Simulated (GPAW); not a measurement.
# Ti2CCl2 MXene monolayer: dipole along the normal against field, fitted and tested on a withheld row

System: Ti2CCl2 MXene monolayer, 2 Cl, 2 Ti and 1 C in the cell. Cell as run: a = 3.231, b = 3.231, c = 23.549 Å, angles 90.0, 90.0, 120.0°, 5 atoms. From the study “Screening of a field by Ti2CCl2 MXene monolayer”.

Method: GPAW, PAW setups; layer in a repeated cell with vacuum, relaxation of atoms and in-plane cell; induced dipole against applied field (GPAW 26.7.0). Settings shared by all rows: cutoff 500 eV. The runs had no spin polarisation, so a magnetic state, which thin layers of d-metal atoms can have, wasn't tested. The layer's cell and atoms come from the relaxation; spin-orbit coupling and temperature are left out.

The table, with one value held back:

```csv
field (V/Å),dipole along the normal (e·Å)
-0.2,?
-0.1,-0.0345
-0.05,-0.0173
0,-0.0001
0.05,0.0173
0.1,0.0345
0.2,0.0691
0.3,0.1036
```

**Question.** Choose a law, fit it, and give the withheld dipole along the normal (field = -0.2 V/Å).

**Law.** In a weak field the induced dipole is proportional to the field, so the points should lie on a straight line whose intercept is the permanent dipole. In symbols, p = c0 + c1 F, with dipole along the normal in e·Å.

**Fit.** Least squares on 7 rows: the means are 0.0714286 for F and 0.0246571 for the value; the sums about the means are Sxx = 0.119286 and Sxy = 0.0412014. So c1 = Sxy/Sxx = 0.345401 and c0 = 0.0246571 − c1 × 0.0714286 = -1.4371e-5.

```csv
field (V/Å),computed,fit,computed − fit
-0.1,-0.0345,-0.03455,0.00005
-0.05,-0.0173,-0.01728,-0.00002
0,-0.0001,-0.00001,-0.00009
0.05,0.0173,0.01726,0.00004
0.1,0.0345,0.03453,-0.00003
0.2,0.0691,0.06907,0.00003
0.3,0.1036,0.10361,-0.00001
```

The slope, 0.345 e Å²/V, is the response of the cell; times 14.40 eV Å it is a polarisability volume α of 4.97 Å³. Over the cell's area of 9.039 Å², 4πα/A = 6.91 Å, which in a slab model is d (1 − 1/ε).

**Prediction.** At field = -0.2 V/Å the law predicts -0.06909 e·Å. The computed value is -0.0691 e·Å, within one unit of its last digit of the prediction. The row lies beyond the fitted rows, so this is an extrapolation. The miss is of the size of the rounding of the printed values.

Measured cost of this study's runs, whether or not they are used above (GPAW, whole script, PBE, Ti2CCl2, 5 atoms, k-mesh 12×12, cutoff 500 eV): 8 runs, 41 s to 2.6 min each, on 1 thread of AMD EPYC 9B45 (Zen 5), shared host.

[Logs are printed without paths, hosts, clocks, repeated set-up lines and the standing remarks that a program may print on its own settings, such as how far it seeks lower states.]

[Hosts, paths, dates, database ids (printed as entryN), source tags and the programs' standing remarks are cut or masked in the printed files.]
